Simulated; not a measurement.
## What other settings do to the phonons of CaSbCN (built on the sites of a database entry of CaCN2)

Wanted: the effect of changed and faulty phonon settings on CaSbCN (built on the sites of a database entry of CaCN2).

Program: an electronic-structure code. Level of theory: DFT PBEsol, scalar-relativistic, plane waves, PAW. Results are calculated unless marked as measured.

The structure was built from a prototype and need not be the compound's stable phase.

**1. Set-up**

Symmetry: R3m, No. 160, trigonal system. The conventional cell has a = 4.226 Å, b = 4.226 Å, c = 17.505 Å, α = 90.00°, β = 90.00°, γ = 120.00°. Nearest to Ca lie 3 N at 2.55 Å and 3 Sb at 3.10 Å and 3 C at 3.13 Å. Nearest to C lie 1 N at 1.23 Å and 1 Sb at 1.97 Å and 3 Ca at 3.13 Å. Nearest to N lie 1 C at 1.23 Å and 3 Ca at 2.55 Å. Nearest to Sb lie 1 C at 1.97 Å. Farther neighbours and most contacts between anions are not listed.

**2. Zone-centre response**

The cell comes from relaxations at this level that are not shown. The zone centre comes first: it holds the modes that light can see, as far as symmetry allows. The response to a homogeneous field gives the Born charges and the dielectric tensor.

Input file input.yaml:

```yaml
crystal:
  lattice:
    - [2.1127676992, 1.2198069999, 5.8351142868]
    - [-2.1127676992, 1.2198069999, 5.8351142868]
    - [0.0, -2.4396139998, 5.8351142868]
  atoms:
    - { symbol: Ca, position: [-0.0306654398, -0.0306654398, -0.0306654398] }
    - { symbol: C, position: [0.5242775685, 0.5242775685, 0.5242775685] }
    - { symbol: "N", position: [0.5943920922, 0.5943920922, 0.5943920922] }
    - { symbol: Sb, position: [0.4119957792, 0.4119957792, 0.4119957792] }
kpoints:
  mp_grid: { grid: [9, 9, 9] }
hamiltonian:
  xc: pbesol
scf:
  occupations: { method: fixed }
output:
  eigenvalues: true
phonons:
  method: dfpt
  dielectric: true
  rigid_motions: translations
```

Run with:

```console
> dft run input.yaml --threads 8 --pin off --max-ram 14336MiB --backend cpu --events-out ev --progress --plain --runs-dir out
```

Numbers of over 12 decimals in the logs are rounded to 6 here.

Log:

```text
Engine: dft, x86_64-unknown-linux-gnu
Pseudopotentials: kind: paw
Pseudopotential: Ca, paw, valence charge 10, recommended cutoff 420 eV (normal), Ca.paw
Pseudopotential: C, paw, valence charge 4, recommended cutoff 420 eV (normal), C.paw
Pseudopotential: N, paw, valence charge 5, recommended cutoff 420 eV (normal), N.paw
Pseudopotential: Sb, paw, valence charge 15, recommended cutoff 420 eV (normal), Sb.paw
Functional definition: PBEsol
  exchange = pbesol_x
  correlation = pbesol_c
Crystal: 4 atoms, lattice volume = 90.228 Å³
Basis set: ecut = 420 eV, 1771 PW (Γ), exchange–correlation on 90×90×90 points (8 copies of the dense FFT grid, shifted against one another)
Bands: 21, of which v1, the nominal top of the filled ones, is band 17 counted from 1 (16 counted from 0)
Symmetry: 6 space group operations
k-points: 205 of 729 (irreducible under 2 space group operations, time reversal used)
Non-local potential: Ca, projectors of the file, l = 0: 3, l = 1: 2, l = 2: 2
Non-local potential: C, projectors of the file, l = 0: 2, l = 1: 2, l = 2: 1
Non-local potential: N, projectors of the file, l = 0: 2, l = 1: 2, l = 2: 1
Non-local potential: Sb, projectors of the file, l = 0: 2, l = 1: 2, l = 2: 2, l = 3: 2
PAW form: soft (Blöchl's): semilocal exchange-correlation on the pseudo side does not see the compensation charge
PAW frozen core: Ca, regenerated for the run's functional, and the local potential with it (the file was generated under x = pbe(κ = 0.804, μ = 0.219515), c = pbe(β = 0.066725))
PAW frozen core: C, regenerated for the run's functional, and the local potential with it (the file was generated under x = pbe(κ = 0.804, μ = 0.219515), c = pbe(β = 0.066725))
PAW frozen core: N, regenerated for the run's functional, and the local potential with it (the file was generated under x = pbe(κ = 0.804, μ = 0.219515), c = pbe(β = 0.066725))
PAW frozen core: Sb, regenerated for the run's functional, and the local potential with it (the file was generated under x = pbe(κ = 0.804, μ = 0.219515), c = pbe(β = 0.066725))
PAW one-centre angular grid: Ca, 110 points (default); XC on 64 Gauss nodes
PAW one-centre angular grid: C, 110 points (default); XC on 64 Gauss nodes
PAW one-centre angular grid: N, 110 points (default); XC on 64 Gauss nodes
PAW one-centre angular grid: Sb, 590 points (default); XC on 64 Gauss nodes
Initial density: superposition of atomic densities (neutral atoms: chi_scale 0, normalization atom), corrected by the library's trained network
Initial wavefunctions: pseudopotential atomic-orbital guess
Functional: x = pbesol(κ = 0.804, μ = 0.123457), c = pbesol(β = 0.046)
SCF iter   1: F=—  HF=-8827.125598 eV  |F-HF|=—  |Δ(HF+E_count)|=         —  Δρ=6.43e-3  dr2=6.27e-2  ethr=1.77e-3  ⟨swp⟩=5.0  Hψ=18933  notcnv=0  defer=332
preconditioner: auto → Resta (q_TF=auto, 2.319 Å⁻¹)  ε∞=4.7  [insulator: Δε(μ)=0.380 eV  Ē_g=7.637 eV  n_scr=22 (ndim 8)  ℏωp=14.6 eV  f_vac=0.083  ε∞_Penn≈4.7]
SCF iter   2: F=—  HF=-8827.116225 eV  |F-HF|=—  |Δ(HF+E_count)|=   9.37e-3  Δρ=2.66e-3  dr2=6.43e-3  ethr=1.84e-4  ⟨swp⟩=2.1  Hψ=7614  notcnv=0  defer=400
SCF iter   3: F=—  HF=-8827.116233 eV  |F-HF|=—  |Δ(HF+E_count)|=   7.79e-6  Δρ=1.15e-3  dr2=1.71e-3  ethr=1.89e-5  ⟨swp⟩=3.0  Hψ=6701  notcnv=0  defer=409
SCF iter   4: F=—  HF=-8827.116725 eV  |F-HF|=—  |Δ(HF+E_count)|=   4.92e-4  Δρ=3.69e-4  dr2=2.04e-4  ethr=5.03e-6  ⟨swp⟩=2.2  Hψ=5993  notcnv=0  defer=409
SCF iter   5: F=—  HF=-8827.117049 eV  |F-HF|=—  |Δ(HF+E_count)|=   3.25e-4  Δρ=1.21e-4  dr2=2.87e-5  ethr=6.00e-7  ⟨swp⟩=2.0  Hψ=5945  notcnv=0  defer=409
SCF iter   6: F=—  HF=-8827.117086 eV  |F-HF|=—  |Δ(HF+E_count)|=   3.65e-5  Δρ=5.80e-5  dr2=5.92e-6  ethr=8.45e-8  ⟨swp⟩=2.0  Hψ=5630  notcnv=0  defer=391
SCF iter   7: F=—  HF=-8827.117090 eV  |F-HF|=—  |Δ(HF+E_count)|=   4.57e-6  Δρ=3.06e-5  dr2=2.04e-6  ethr=1.74e-8  ⟨swp⟩=2.0  Hψ=5763  notcnv=0  defer=194
SCF iter   8: F=—  HF=-8827.117106 eV  |F-HF|=—  |Δ(HF+E_count)|=   1.53e-5  Δρ=7.25e-6  dr2=6.76e-8  ethr=5.99e-9  ⟨swp⟩=2.0  Hψ=5287  notcnv=0  defer=124
SCF iter   9: F=—  HF=-8827.117106 eV  |F-HF|=—  |Δ(HF+E_count)|=   5.88e-8  Δρ=1.94e-6  dr2=4.40e-9  ethr=1.99e-10  ⟨swp⟩=2.0  Hψ=5943  notcnv=0  defer=124
SCF iter  10: F=—  HF=-8827.117106 eV  |F-HF|=—  |Δ(HF+E_count)|=   4.95e-9  Δρ=5.09e-7  dr2=3.02e-10  ethr=1.29e-11  ⟨swp⟩=2.0  Hψ=6192  notcnv=0  defer=125
SCF iter  11: F=-8827.117106 eV  HF=-8827.117106 eV  |F-HF|=2.91e-11  |Δ(HF+E_count)|=  4.57e-10  Δρ=2.08e-7  dr2=5.48e-11  ethr=1.00e-12  ⟨swp⟩=11.6  Hψ=32692  notcnv=0
SCF 1 converged in 11 iterations: F = -8827.117106 eV  dr2 = 5.48e-11
  greatest PAW one-centre occupation: 0.996 electrons in one spin orbital (limit 2), on the Sb atom at site 3 (counted from 0), in its partial waves of l = 2
NSCF: frozen V_eff on 50 k-points
DFPT response loops at Γ: preconditioner auto → Resta (q_TF=auto, 2.319 Å⁻¹)  ε∞=13.6 (no band partly filled); β = 1.00, the filter's whole step (`scf.mixing.beta` (0.50) is not read by the response loops at its default; to damp them type it under 1.00, their step now; it binds the ground state too); Broyden in place of MSR1
── the response to a field inside a basis, on 12×12×12 k-points: an SCF that follows is theirs, and a resumed run solves both again ──
Bands: 18, of which v1, the nominal top of the filled ones, is band 17 counted from 1 (16 counted from 0)
k-points: 182
Initial density: handed on by an earlier stage of this run
Initial wavefunctions: pseudopotential atomic-orbital guess (no wavefunctions were taken with the density)
Eigensolver: Dense (182 Hₖ)
SCF iter   1: F=—  HF=-8827.114830 eV  |F-HF|=—  |Δ(HF+E_count)|=         —  Δρ=1.57e-4  dr2=4.97e-6  ethr=1.00e-1
preconditioner: auto → Resta (q_TF=auto, 2.319 Å⁻¹)  ε∞=5.9  [insulator: Δε(μ)=0.287 eV  Ē_g=6.575 eV  n_scr=22 (ndim 8)  ℏωp=14.6 eV  f_vac=0.086  ε∞_Penn≈5.9]
SCF iter   2: F=—  HF=-8827.114833 eV  |F-HF|=—  |Δ(HF+E_count)|=   3.02e-6  Δρ=7.84e-5  dr2=1.37e-6  ethr=1.46e-8
SCF iter   3: F=—  HF=-8827.114834 eV  |F-HF|=—  |Δ(HF+E_count)|=   1.22e-6  Δρ=2.95e-5  dr2=1.96e-7  ethr=4.03e-9
SCF iter   4: F=-8827.114834 eV  HF=-8827.114834 eV  |F-HF|=3.34e-9  |Δ(HF+E_count)|=   2.01e-7  Δρ=3.38e-6  dr2=1.33e-8  ethr=5.77e-10
SCF 1 converged in 4 iterations: F = -8827.114834 eV  dr2 = 1.33e-8
DFPT response loops at Γ: preconditioner auto → Resta (q_TF=auto, 2.319 Å⁻¹)  ε∞=14.5 (no band partly filled); β = 1.00, the filter's whole step (`scf.mixing.beta` (0.50) is not read by the response loops at its default; to damp them type it under 1.00, their step now; it binds the ground state too); Broyden in place of MSR1
SCF converged after 11 iterations
Free energy (F): -8827.117106 eV
Harris-Foulkes:  -8827.117106 eV  (|F-HF|=2.91e-11)
Internal energy: -8827.117106 eV  (E = F + TS)
E sigma→0 (E₀):  -8827.117106 eV
Fermi energy:    6.975079 eV
--- Per-component energies (eV) ---
  E_band       = -392.483755
  E_kinetic    = 701.951314
  E_local      = -3119.755289  (includes V_loc(G=0)·N_el)
  E_nonlocal   = 505.011200
  E_hartree    = 1253.648933
  E_xc         = -377.898405
  E_vxc        = -398.720272  (∫ρ·V_xc dr)
  E_paw        = -5556.095082  (= ΣΔE_a)
  E_vpaw       = -588.268654  (= ΣTr[D̂ρ^β])
  E_aug_tail   = 0.000090  (compensation charges beyond the density's cutoff)
  E_ewald      = -2234.479718
  E_core_change = 0.499851  (= ΣΔE_core)
  E_smearing   = -0.000000  (= −TS)
  E_closure    = 0.000000  (closes the sum)
  Σ components = -8827.117106   (vs F -8827.117106, Δ=0.00e0)
--- Band table (eV; the first three rows and the last of 205) ---
  k-point 0: bands = [... 13 lower, 0.7733, 2.0910, 6.0170, 6.0170, 7.8513, 8.5927, 9.2582, 9.2582]
  k-point 1: bands = [... 13 lower, 0.7710, 2.0550, 5.6661, 5.9853, 7.9947, 8.8458, 9.2484, 9.2605]
  k-point 2: bands = [... 13 lower, 0.7641, 1.9510, 5.0444, 5.9186, 8.0515, 8.9195, 9.1666, 9.5442]
  k-point 204: bands = [... 13 lower, 0.7092, 0.8257, 6.5723, 6.9088, 7.6374, 8.0271, 8.5435, 9.4641]
--- Phonons (Γ-DFPT): 8 representative perturbations + reference, on 205 of 729 k-points (Σ response iterations 27) ---
  k mesh reduced under 2 symmetry operations, with k and −k counted as one. Each operation leaves every solved perturbation unchanged. A smaller set is not considered because the run solves the response to a homogeneous field
  ASR residual: 3.168e-4 → 0.000e0 eV/Å²; symmetrization residual: 6.033e-6 eV/Å²
  ASR residual per site (eV/Å²): 1.15e-5 9.85e-5 3.17e-4 2.81e-5
  Γ frequencies (cm⁻¹): 0.00 0.00 0.00 66.68 66.68 141.87 192.48 192.48 348.06 348.06 529.05 1741.60
  ε∞ (high-frequency dielectric tensor):
        6.294843     0.000000     0.000000
        0.000000     6.294843    -0.000000
        0.000000    -0.000000    12.549162
  ε⁰ (static dielectric tensor: ions relaxed, cell fixed):
       10.318434     0.000000    -0.000000
        0.000000    10.318434    -0.000000
       -0.000000    -0.000000    29.946050
  ε⁰ − ε∞ (ionic part):
        4.023591     0.000000    -0.000000
        0.000000     4.023591    -0.000000
       -0.000000    -0.000000    17.396887
  softest optical mode at Γ: 66.68 cm⁻¹; the repairs (sum rule, projections) moved no ω² at Γ by more than (2.79 cm⁻¹)²
  Born effective charges Z* (e; rows j = field, columns β = displacement):
    site 0:
         2.45374   -0.00000   -0.00000
        -0.00000    2.45374   -0.00000
         0.00000   -0.00000    3.96154
    site 1:
        -0.92468    0.00000   -0.00000
         0.00000   -0.92468   -0.00000
         0.00000   -0.00000    6.13782
    site 2:
        -0.81356   -0.00000    0.00000
         0.00000   -0.81356    0.00000
        -0.00000    0.00000   -6.63632
    site 3:
        -0.71550   -0.00000    0.00000
         0.00000   -0.71550    0.00000
         0.00000    0.00000   -3.46305
  Z* charge neutrality: 1.874e-3 e pre-enforcement
  solved inside a basis spanned on kpoints, on 12×12×12 k-points transformed towards the longest dipole: ε∞ is read to err by 3.8e-2, Z* by 2.4e-2 e (field_mesh: kpoints solves on kpoints); Z* is corrected for what the basis lacks
  optical modes at Γ without the LO–TO term, one row a degenerate level:
      ω (cm⁻¹)  modes    IR ((D/Å)²/amu)
         66.68      2             0.0039
        141.87      1            13.8360
        192.48      2            12.5764
        348.06      2             0.0105
        529.05      1             0.5045
       1741.60      1           141.8672
  optical modes at Γ + LO–TO along q̂ = [1.0000, 0.0000, 0.0000]:
      ω (cm⁻¹)  modes    IR ((D/Å)²/amu)
         66.68      1             0.0019
         66.71      1             0.0006
        141.87      1            13.8360
        192.48      1             6.2882
        246.28      1             6.2846
        348.06      1             0.0053
        348.10      1             0.0102
        529.05      1             0.5045
       1741.60      1           141.8672
  optical modes at Γ + LO–TO along q̂ = [0.0000, 1.0000, 0.0000]:
      ω (cm⁻¹)  modes    IR ((D/Å)²/amu)
         66.68      1             0.0019
         66.71      1             0.0006
        141.87      1            13.8360
        192.48      1             6.2882
        246.28      1             6.2846
        348.06      1             0.0053
        348.10      1             0.0102
        529.05      1             0.5045
       1741.60      1           141.8672
  optical modes at Γ + LO–TO along q̂ = [0.0000, 0.0000, 1.0000]:
      ω (cm⁻¹)  modes    IR ((D/Å)²/amu)
         66.68      2             0.0039
        192.48      2            12.5764
        209.68      1            11.5608
        348.06      2             0.0105
        529.95      1             0.5072
       1817.31      1           144.1397
```

Elapsed: 82 s, on 8 threads of Intel Xeon Platinum 8488C (Sapphire Rapids), shared host; peak memory 2.1 GiB.

In the SCF lines HF is the Harris–Foulkes energy and dr2 the Hartree energy of the density residual, in eV; the loop may stop once dr2 is under the threshold and the program's other checks hold. Hψ counts applications of the Hamiltonian.

Numbers from this step:

```
gap on the k-mesh                                       : 0.3226 eV
volume per atom                                         : 22.56 Å³
sum-rule residual before enforcement                    : 3.17e-4 eV/Å²
miss of the charge sum rule                             : 0.001874 e
estimated error of the dielectric tensor                : 0.03848
estimated error of the Born charges                     : 0.02430 e
point group                                             : 3m
highest optical mode at the zone centre (no LO-TO term) : 1742 cm⁻¹
lowest optical zone-centre mode                         : 66.68 cm⁻¹
mean high-frequency dielectric constant                 : 8.380
largest Born charge (third of the trace)                : 2.956 e
mean static dielectric constant                         : 16.86
top of the zone-centre spectrum with the field          : 1817 cm⁻¹
```

Without the LO-TO term. Patterns of degenerate modes are one choice out of their space. Modes at Γ, with each element's share of the kinetic energy:

```tsv
mode	frequency (cm⁻¹)	symmetry	Ca %	C %	N %	Sb %
1	0.0	acoustic	21	6	7	65
2	0.0	acoustic	21	6	7	65
3	0.0	acoustic	21	6	7	65
4	66.7	E	23	13	31	33
5	66.7	E	23	13	31	33
6	141.9	A1	79	1	2	19
7	192.5	E	54	25	20	1
8	192.5	E	54	25	20	1
9	348.1	E	1	56	42	1
10	348.1	E	1	56	42	1
11	529.0	A1	0	32	51	17
12	1741.6	A1	0	60	40	0
```

Displacements in mode 4 (66.7 cm⁻¹), the largest set to 1:
```
Ca1 -0.52  0.00  0.00
C2  -0.70  0.01  0.00
N3  -1.00  0.01  0.00
Sb4  0.35  0.00  0.00
```

Displacements in mode 11 (529.0 cm⁻¹), the largest set to 1:
```
Ca1  0.00  0.00 -0.02
C2   0.00  0.00  0.86
N3   0.00  0.00  1.00
Sb4  0.00  0.00 -0.19
```

Before it was imposed, the acoustic sum rule was missed by 3.2e-4 eV/Å² and the charge sum rule by 0.0019 e. Small misses are needed for a sound result but don't prove that mesh and cutoff are converged. The lowest optical mode is real, 66.7 cm⁻¹.

(Continued in part 2 of 2.)

[Logs are printed without paths, hosts, clocks, repeated set-up lines and the standing remarks that a program may print on its own settings, such as how far it seeks lower states.]

[Hosts, paths, dates, database ids (printed as entryN), source tags and the programs' standing remarks are cut or masked in the printed files.]
